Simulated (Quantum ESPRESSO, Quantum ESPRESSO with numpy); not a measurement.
**What limits the mobility in LuSb (invented, zincblende type)**

Aim: how strongly do carriers in LuSb (invented, zincblende type) couple to the lattice, and what mobility can be expected? The cell was relaxed beforehand at this level; its volume lies 29.9 % under that of the starting entry.

Main program and level: Quantum ESPRESSO 7.5; DFT PBEsol, scalar-relativistic, plane waves, PseudoDojo stringent norm-conserving pseudopotentials.

This is a report of a sequence of runs, with most program output left out.

## 1. Set-up

It takes space group F-43m (No. 216, cubic). The conventional cell has a = 6.748 Å, b = 6.748 Å, c = 6.748 Å, α = 90.00°, β = 90.00°, γ = 90.00°. Lu has 4 Sb at 2.92 Å nearest. Nearest to Sb lie 4 Lu at 2.92 Å. Farther neighbours are not listed.

## 2. Ground state

The self-consistent density of the unstrained cell, on which its band runs build.

Input file scf.in:

```
&CONTROL
  calculation = 'scf'
  prefix      = 'x'
  outdir      = './tmp'
  pseudo_dir  = './pseudo'
  tprnfor     = .true.
  tstress     = .true.
/
&SYSTEM
  ibrav       = 0
  nat         = 2
  ntyp        = 2
  ecutwfc     = 100.0
  occupations = 'fixed'
  nbnd        = 26
/
&ELECTRONS
  conv_thr         = 1.0d-12
  mixing_beta      = 0.7
  electron_maxstep = 100
/
ATOMIC_SPECIES
 Lu    174.9668  Lu.upf
 Sb    121.7600  Sb.upf
CELL_PARAMETERS angstrom
     0.000000000    3.374070134    3.374070134
     3.374070134    0.000000000    3.374070134
     3.374070134    3.374070134    0.000000000
ATOMIC_POSITIONS crystal
 Lu     0.000000000   0.000000000   0.000000000
 Sb     0.250000000   0.250000000   0.250000000
K_POINTS automatic
 6 6 6 0 0 0
```

Command:

```console
> OMP_NUM_THREADS=1 mpirun -n 4 pw.x -nk 4 -in scf.in > scf.out
```

Run time: 26 s. Hardware: 4 MPI ranks of Arm Neoverse V1, shared host; peak memory 0.14 GiB.

Numbers from this step:

```
free energy                  : -13585.1230 eV
energy per atom              : -6792.5615 eV
volume per atom              : 38.41 Å³
pressure                     : -0.021 GPa
gap on the ground-state mesh : 1.454 eV
```

At this level the gap is 1.45 eV on the k-mesh of the self-consistent run, which can miss the band edges.

## 3. Effective masses

Central differences along 13 directions give the curvature at each extremum. Two step lengths are used, which the caption names.

Input file bands.in:

```
&CONTROL
  verbosity = 'high'
  calculation = 'bands'
  prefix      = 'x'
  outdir      = './tmp'
  pseudo_dir  = './pseudo'
/
&SYSTEM
  nbnd = 32
  ibrav       = 0
  nat         = 2
  ntyp        = 2
  ecutwfc     = 100.0
  occupations = 'fixed'
/
&ELECTRONS
  diago_full_acc = .true.
  diago_thr_init = 1.0d-9
  conv_thr         = 1.0d-12
  mixing_beta      = 0.7
  electron_maxstep = 100
/
ATOMIC_SPECIES
 Lu    174.9668  Lu.upf
 Sb    121.7600  Sb.upf
CELL_PARAMETERS angstrom
     0.000000000    3.374070134    3.374070134
     3.374070134    0.000000000    3.374070134
     3.374070134    3.374070134    0.000000000
ATOMIC_POSITIONS crystal
 Lu     0.000000000   0.000000000   0.000000000
 Sb     0.250000000   0.250000000   0.250000000
K_POINTS crystal
 106
   0.000000000 -0.500000000 -0.500000000 1
   0.000000000 -0.478520002 -0.478520002 1
   0.021479998 -0.500000000 -0.478520002 1
   0.021479998 -0.478520002 -0.500000000 1
   0.015188652 -0.484811348 -0.469622696 1
  -0.015188652 -0.484811348 -0.500000000 1
   0.015188652 -0.469622696 -0.484811348 1
  -0.015188652 -0.500000000 -0.484811348 1
      [... 98 more points cut here ...]
```

Command:

```console
> OMP_NUM_THREADS=1 mpirun -n 4 pw.x -nk 4 -in bands.in > bands.out
```

The job ended after 60 s (4 MPI ranks; peak memory 0.09 GiB).

This step gave:

```yaml
gap: 1.454 eV
least_direct_gap_at_the_extrema: 1.454 eV
```

Principal masses from central differences at 0.008 and 0.03 1/Å; none where several bands meet, where no mass tensor could be fitted or where the gap at the point is too small for a parabola; 0.04 and 0.08 1/Å away from Γ, extrapolated to zero step, since the plane-wave count jumps with k. Band extrema:

```csv
band,point,k1,k2,k3,valleys in the zone,degeneracy,E - E_VBM (eV),direct gap there (eV),m1 (m_e),m2 (m_e),m3 (m_e),DOS mass of one valley (m_e),conductivity mass (m_e),non-parabolicity (1/eV)
conduction,X,0,0.5,0.5,3,1,1.454,1.454,1.18,1.18,1.28,1.21,1.21,-
valence,X,0,0.5,0.5,3,2,0,1.454,-,-,-,-,-,-
```

The refined gap is 1.454 eV, within a few meV of the value on the ground-state mesh. Spin–orbit coupling is left out, and with these heavy atoms it can move the edges and change the masses.

## 4. Deformation potentials

Levels of different cells share no zero. Differences between bands need none; single edges are taken against the potential at the nuclei and a deep semicore band.

This step: DFT PBEsol, scalar-relativistic, plane waves, PseudoDojo stringent norm-conserving pseudopotentials (Quantum ESPRESSO with numpy post-processing).

Numbers from this step:

```
bulk modulus                            : 41.2 GPa
conduction volume potential             : 1.208 eV, from the deepest semicore band
valence volume potential                : -0.175 eV, from the deepest semicore band
C11                                     : 43.5 GPa
C12                                     : 40 GPa
C44                                     : 6 GPa
Ξu of the X valleys                     : -1.726 eV, Herring-Vogt Xi_u of that conduction valley
effective acoustic potentials           : 2.03 eV, electrons, as the scattering model takes them: the volume part, with a shear part where a uniaxial potential or b and d were obtained; below cubic symmetry the r.m.s. over the strain directions that were run, each counted once
volume deformation potential of the gap : 1.383 eV, dE_gap/dlnV
pressure coefficient of the gap         : -33.6 meV/GPa
```

Central differences at +-0.01; hydro per unit volume strain; trig: xy = yz = xz; mean over a degenerate set; potential at the nuclei: smooth potential under a Gaussian of 0.2 Å, mean over atoms; neither reference gives absolute potentials. Deformation, by row:

```csv
strain,band,point,kx (Å⁻¹),ky (Å⁻¹),kz (Å⁻¹),"dE/d(strain), from the electrostatic potential at the nuclei (eV)",the same from the deepest semicore band (eV),lowest branch less the mean (eV),highest branch less the mean (eV)
hydro,conduction,X,-0.931,0,0,2.652,1.208,-,-
hydro,valence,X,-0.931,0,0,1.269,-0.175,0,0
zz,conduction,X,-0.931,0,0,3.23,1.784,-,-
zz,conduction,X,0,0,-0.931,1.504,0.058,-,-
zz,valence,X,-0.931,0,0,-0.069,-1.515,-0.61,0.61
zz,valence,X,0,0,-0.931,3.961,2.515,0,0
trig,conduction,X,-0.931,0,0,-0.02,-0.017,-,-
trig,valence,X,-0.931,0,0,0.02,0.023,-6.788,6.788
```

One per cent more volume, by uniform scaling, moves the gap of 1.45 eV by +14 meV.

## 5. Linear response at Γ

The response to fields and displacements at Γ gives ε∞, the Born charges and the optical modes.

This step: DFT PBEsol, scalar-relativistic, plane waves, PseudoDojo stringent norm-conserving pseudopotentials (Quantum ESPRESSO 7.5).

Input file ph.in:

```
phonons
&INPUTPH
  prefix = 'x'
  outdir = './tmp'
  fildyn = 'g.dyn'
  tr2_ph = 1.0d-16
  epsil  = .true.
/
0.000000000 0.000000000 0.000000000
```

scf.in is that of step 2.

Command:

```console
> OMP_NUM_THREADS=1 mpirun -n 4 ph.x -nk 4 -in ph.in > ph.out
```

It took 16 min on 4 MPI ranks; peak memory 0.3 GiB; 63 min of CPU time.

Numbers from this step:

* Γ frequencies: -15.8, -15.8, -15.8, 147.6, 147.6, 147.6 cm⁻¹ (negative: imaginary), no sum rule, no LO-TO term
* Γ symmetry: T_2 G_15 P_4 I+R, T_2 G_15 P_4 I+R, T_2 G_15 P_4 I+R, T_2 G_15 P_4 I+R, T_2 G_15 P_4 I+R, T_2 G_15 P_4 I+R

ε∞:

```
8.04 0.00 0.00
0.00 8.04 0.00
0.00 0.00 8.04
```

Born charge (rows field, columns displacement), before the sum rule (e), principal values of the symmetric part by kind of site:

```csv
atom,atoms with these values,low,middle,high,mean
Lu1,1,2.62,2.62,2.62,2.62
Sb2,1,-2.64,-2.64,-2.64,-2.64
```

In full for Sb2:

```
-2.64  0.00  0.00
 0.00 -2.64  0.00
 0.00  0.00 -2.64
```

Normalised displacements of the dynamical-matrix file; no sum rule. The modes at Γ (shares of kinetic energy by element, %) (negative means imaginary):

```csv
mode,frequency (cm⁻¹),symmetry,Lu %,Sb %
1,-15.8,T_2 G_15 P_4 I+R,59,41
2,-15.8,T_2 G_15 P_4 I+R,59,41
3,-15.8,T_2 G_15 P_4 I+R,59,41
4,147.6,T_2 G_15 P_4 I+R,41,59
5,147.6,T_2 G_15 P_4 I+R,41,59
6,147.6,T_2 G_15 P_4 I+R,41,59
```

Displacements in mode 3 (-15.8 cm⁻¹), the largest set to 1:
```
Lu1 -0.28  1.00 -0.57
Sb2 -0.28  1.00 -0.57
```

Displacements in mode 5 (147.6 cm⁻¹), the largest set to 1:
```
Lu1  0.00  0.00 -0.70
Sb2  0.00  0.00  1.00
```

The three lowest modes stand at up to 16 cm⁻¹ in size, where pure translations would give zero.

## 6. dynmat.x

The dynamical matrix is diagonalised with the sum rule, and the modes' dipoles give the ionic part of the static constant.

Input file dynmat.in:

```
&INPUT
  fildyn = 'g.dyn'
  asr    = 'simple'
  fileig = 'dynmat.eig'
  lperm  = .true.
/
```

Command:

```console
> dynmat.x -in dynmat.in > dynmat.out
```

The job ended after 0.46 s (1 thread; peak memory 0.3 GiB).

Numbers from this step:

| Item | Value |
| --- | --- |
| frequencies | 0, 0, 0, 148.4, 148.4, 148.4 cm⁻¹ |

Unit eigenvectors of the mass-weighted matrix after the sum rule; no LO-TO term. The modes at Γ (shares of kinetic energy by element, %):

```csv
mode,frequency (cm⁻¹),symmetry,Lu %,Sb %
1,0.0,T_2 G_15 P_4 I+R,59,41
2,0.0,T_2 G_15 P_4 I+R,59,41
3,0.0,T_2 G_15 P_4 I+R,59,41
4,148.4,T_2 G_15 P_4 I+R,41,59
5,148.4,T_2 G_15 P_4 I+R,41,59
6,148.4,T_2 G_15 P_4 I+R,41,59
```

Displacements in mode 5 (148.4 cm⁻¹), the largest set to 1:
```
Lu1  0.00  0.00 -0.70
Sb2  0.00  0.00  1.00
```

Each mode apart, no LO-TO term. Infrared lines, with heights relative to the strongest:

```csv
position (cm⁻¹),lines merged,label,"IR intensity, relative"
148,3,T_2 G_15 P_4 I+R,100
```

ε₀ (ions relaxed, fixed cell):

```
10.84  0.00  0.00
 0.00 10.84  0.00
 0.00  0.00 10.84
```

The highest mode in this list at Γ, 148.4 cm⁻¹, has its largest share on Sb (59 % of the kinetic energy). The infrared spectrum is led by the line at 148 cm⁻¹ (T_2 G_15 P_4 I+R).

## 7. Zone-centre modes with the field of longitudinal waves

Input file dynmat.in:

```
&INPUT
  fildyn = 'g.dyn'
  asr    = 'simple'
  fileig = 'dynmat.eig'
  q(1)   = 1.0
  q(2)   = 0.0
  q(3)   = 0.0
/
```

Command:

```console
> dynmat.x -in dynmat.in > dynmat.out
```

Wall time 0.45 s (1 thread); peak memory 0.3 GiB.

This step gave:

```
frequencies : 0, 0, 0, 148.4, 148.4, 172.3 cm⁻¹
```

## 8. Polaron and mobility models

The masses and dielectric data now enter closed formulas: Feynman's polaron for polar coupling, and, with the potentials and the stiffness, relaxation times for acoustic, polar and impurity scattering.

This step: DFT PBEsol, scalar-relativistic, plane waves, PseudoDojo stringent norm-conserving pseudopotentials (Quantum ESPRESSO with numpy post-processing).

Numbers from this step:

```yaml
froehlich_estimate_of_the_gap_shift: -48.2 meV, zero-point, weak-coupling estimate
```

Parabolic valleys; elastic rates added, polar scattering with in-scattering (Rode's ladder). Electrons at 300 K, model:

```csv
n = N_ionised (cm^-3),mobility (cm²/Vs),|S| (uV/K),conductivity (S/cm),power factor (uW/cm K²)
1.00e15,34.8,1206,0.00558,0.00811
1.00e16,34.6,1008,0.0555,0.0563
1.00e17,33.5,813,0.536,0.354
1.00e18,29.5,627,4.72,1.86
1.00e19,23.1,442,37,7.23
1.00e20,20.1,239,322,18.5
```

Isotropic Froehlich model, one effective LO mode; binding, v, w, mass and radius near 0 K, while the mobility takes v and w at 300 K. Polarons, by row:

```csv
carrier,Froehlich alpha,alpha hw (meV),Feynman binding energy (meV),v,w,model mass v²/w² (band masses),radius (Å),Hellwarth mobility at 300 K (cm²/Vs)
electron,0.891,19,19.3,3.05,2.83,1.16,32.7,31.3
hole,1.37,29.2,29.8,3.11,2.76,1.26,17.1,8.48
```

300 K, model. Mobility, electron, mobility against carriers:

```csv
carriers (cm^-3),"mobility, electron, mobility (cm²/Vs)"
1.0e15,34.8
1.0e16,34.6
1.0e17,33.5
1.0e18,29.5
1.0e19,23.1
1.0e20,20.1
```

Models at n = N_ionised = 1e16 cm^-3; no intervalley or optical deformation scattering. Electron mobility against temperature; values in cm²/Vs:

```csv
temperature (K),Hellwarth polaron,acoustic,polar optical,impurity,total
100,110,2240,271,5360,205
150,59.6,1220,99.4,8760,86.9
200,43.6,793,60.7,12500,54.9
300,31.3,432,38.4,20800,34.6
400,25.8,280,30.8,30100,27.1
500,22.6,201,26.8,40100,22.8
700,18.8,121,22.3,62200,17.9
```

Models at n = N_ionised = 1e16 cm^-3; no intervalley or optical deformation scattering. Table of hole mobility, Hellwarth polaron by temperature:

```csv
temperature (K),"hole mobility, Hellwarth polaron (cm²/Vs)"
100,29.2
150,15.8
200,11.7
300,8.48
400,7.07
500,6.24
700,5.24
```

Formulas: α = (e²/4πε₀ħ)(1/ε∞ − 1/ε₀)√(m/2ħω) with the density-of-states mass of one valley; Feynman's variational v and w at temperature (Ōsaka), with Hellwarth's mobility on the conductivity mass; acoustic rate ∝ D² kT g(E)/C; Brooks–Herring impurities; elastic rates added at each energy, and the polar term solved with its in-scattering on Rode's ladder of energies E ± ħω; hydrogenic level 13.6 eV · m/ε₀² on the conductivity mass. The relaxation-time rows were computed again from the same inputs, since a first pass had left out the in-scattering and read low.

The models took:

| Quantity | Value |
| --- | --- |
| masses from | DFT PBEsol, scalar-relativistic, plane waves, PseudoDojo stringent norm-conserving pseudopotentials  |
| coupling from | DFT PBEsol, scalar-relativistic, plane waves, PseudoDojo stringent norm-conserving pseudopotentials  |
| ε∞ | 8.042  |
| ε static | 10.84  |
| LO energy | 21.37 meV, effective (Hellwarth-Biaggio B) |
| longitudinal modulus | 46.9 GPa |
| potential reference | deepest semicore band  |
| electron DOS mass | 1.21 m_e, one valley and band |
| electron conductivity mass | 1.21 m_e |
| electron valleys or bands | 3  |
| electron deformation potential | 2.03 eV (0.5 at least) |
| hole DOS mass | 2.84 m_e, one valley and band |
| hole conductivity mass | 2.68 m_e |
| hole valleys or bands | 6  |

## 9. Outcome

| Item | Value |
| --- | --- |
| electron polaron | α = 0.891, binding 19.3 meV, Hellwarth mobility (polar modes) 31.3 cm²/Vs at 300 K |
| hole polaron | α = 1.37, binding 29.8 meV, Hellwarth mobility (polar modes) 8.48 cm²/Vs at 300 K |
| electron mobility, model, 300 K, 1e17 cm⁻³ | 33.5 cm²/Vs |
| Fröhlich estimate of the gap shift | -48.2 meV, zero-point, weak-coupling estimate |

The relaxation-time mobilities include in-scattering, computed again from the inputs after a first pass without it. The electron couples weakly to the polar modes (α under 1), and a band picture holds. The hole couples with intermediate strength, and forms a large polaron of raised mass. No relaxation-time mobility is given for the hole: the acoustic potential that the model takes is near zero in the volume part and holds no shear part. The continuum model cannot tell whether a carrier traps itself on a few atoms, as holes do in many halides and oxides. Two models stand side by side: the polaron model dresses the carrier and counts polar modes alone, while the relaxation-time model keeps the bare mass and adds acoustic and impurity scattering, so their mobilities need not agree. Hellwarth's formula also reads low where kT is well under the phonon energy, by about 3kT/2ħω. For electrons at 300 K and 1e16 cm⁻³ the polar optical scattering limits the model's mobility. These are closed-form models on parabolic, isotropic bands, good for trends. They leave out intervalley, optical deformation and piezoelectric scattering, so where polar coupling is weak the mobilities can be several times too high, for holes up to ten times. Semilocal functionals usually give gaps that are too small, and light masses that are too light along with them. Spin–orbit coupling is left out, which can shift and split bands of the heavier elements. The structure was built on a prototype and is not known to exist; its stability against other structures was not tested.

[Launcher and loader lines and one remark on files are left out of these logs.]

[Logs are printed without paths, hosts, clocks, repeated set-up lines and the standing remarks that a program may print on its own settings, such as how far it seeks lower states.]

[Hosts, paths, dates, database ids (printed as entryN), source tags and the programs' standing remarks are cut or masked in the printed files.]
